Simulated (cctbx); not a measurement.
# Diagnosing a refinement

Cell a = 10.7320 Å, b = 10.7320 Å, c = 10.7320 Å, α = 90.00°, β = 90.00°, γ = 90.00°; space group I-43m (no. 217). The compound is Mg16Ga12Sn.

Simulated single-crystal data (cctbx): synchrotron X-rays, λ = 0.6889 Å, to d = 0.7 Å, 80 % of the full sphere, strongest reflection 70000 counts, noise from counting, a 1.5 % proportional error and a noise floor of 2 counts (s.d.); no absorption.

An anisotropic refinement with weights 1/σ² prints:

```text
Rint 0.017, 387 unique reflections to 0.70 A
cycle     R1     wR2    GooF  max shift (A)
   1  0.1391  0.3566  47.588   0.05024
   3  0.1345  0.3152  42.069   0.00048
final R1 0.1345 wR2 0.3152 GooF 42.068  parameters 13  data/parameter 29.8
atom        x        y        z      Ueq    occ   su(xyz)  su(Uiso or U11)
Sn1    0.00000  0.00000  0.00000   0.0077  1.000  0.00000  0.0011
Ga1    0.09076  0.09076  0.28177   0.0147  1.000  0.00031  0.0011
Mg1    0.14458  0.14458  0.54678   0.0193  1.000  0.00102  0.0029
difference map: max 24.96 min -3.70 rms 1.09
Q1    0.1736  0.1736  0.8264    8   25.09  3.03 A from Mg1
Q2    0.0000  0.0000  0.0000    2   22.17  0.00 A from Sn1
Q3    0.0916  0.0916  0.2692   24    8.06  0.14 A from Ga1
Q4    0.0102  0.3587  0.6413   24    4.20  0.61 A from Mg1
Q5    0.0939  0.0939  0.7418   24    4.04  2.00 A from Ga1
Q6    0.1930  0.1930  0.1930    8    3.08  1.82 A from Ga1
```

Q: Accept it or mend it, and why?

Mend it. The fault: an atom left out, Mg at (0.1730, 0.1730, 0.8270). Against the right model at the same level, R1 goes from 0.0031 to 0.1345 and GooF from 0.97 to 42.07, U of Sn1 shrinks from 0.0116 to 0.0077 Å² and the top difference peak, 25.1 e/Å³, lies 3.03 Å from Mg1. Q1 is the missing atom. With scattering power missing, scale and phases suffer, so peaks may also grow on the heavy atoms.

The compound is Mg16Ga12Sn. The right model at the same level gives:

```text
Rint 0.017, 387 unique reflections to 0.70 A
cycle     R1     wR2    GooF  max shift (A)
   1  0.0219  0.0613   8.208   0.00276
   2  0.0031  0.0073   0.973   0.00000
final R1 0.0031 wR2 0.0073 GooF 0.973  parameters 16  data/parameter 24.2
atom        x        y        z      Ueq    occ   su(xyz)  su(Uiso or U11)
Sn1    0.00000  0.00000  0.00000   0.0116  1.000  0.00000  0.0000
Ga1    0.09090  0.09090  0.28080   0.0179  1.000  0.00001  0.0000
Mg1    0.14258  0.14258  0.54282   0.0209  1.000  0.00002  0.0001
Mg2    0.17302  0.17302  0.82698   0.0195  1.000  0.00002  0.0001
Flack x: -0.004(3)
Hooft y: 0.002(4)  Bijvoet pairs: 166
difference map: max 0.08 min -0.07 rms 0.02
Q1    0.1403  0.1403  0.1403    8    0.08  1.68 A from Ga1
Q2    0.1459  0.1459  0.8541    8    0.07  0.50 A from Mg2
Q3    0.0632  0.1340  0.2196   48    0.07  0.86 A from Ga1
Q4    0.0440  0.0440  0.3720   24    0.06  1.21 A from Ga1
Q5    0.0000  0.0000  0.3123   12    0.06  1.42 A from Ga1
Q6    0.0324  0.0324  0.9676    8    0.06  0.60 A from Sn1
```

Isotropic U is held between 0.0001 and 1 Å² by the program, and listed peak heights are interpolated, so they can pass the grid's maximum.

The model was made for the exercise: a known structure type with other elements put in, its volume estimated, not relaxed; displacement parameters are assumed.

Measured cost of the runs behind these results (cctbx, Mg16Ga12Sn), all on 1 thread of Arm Neoverse V2, shared host:

| run | wall time |
| --- | --- |
| refinement | 0.5 s |
| refinement (altered settings) | 0.51 s |

[Middle refinement cycles are left out of these outputs.]

[Logs are printed without paths, hosts, clocks, repeated set-up lines and the standing remarks that a program may print on its own settings, such as how far it seeks lower states.]
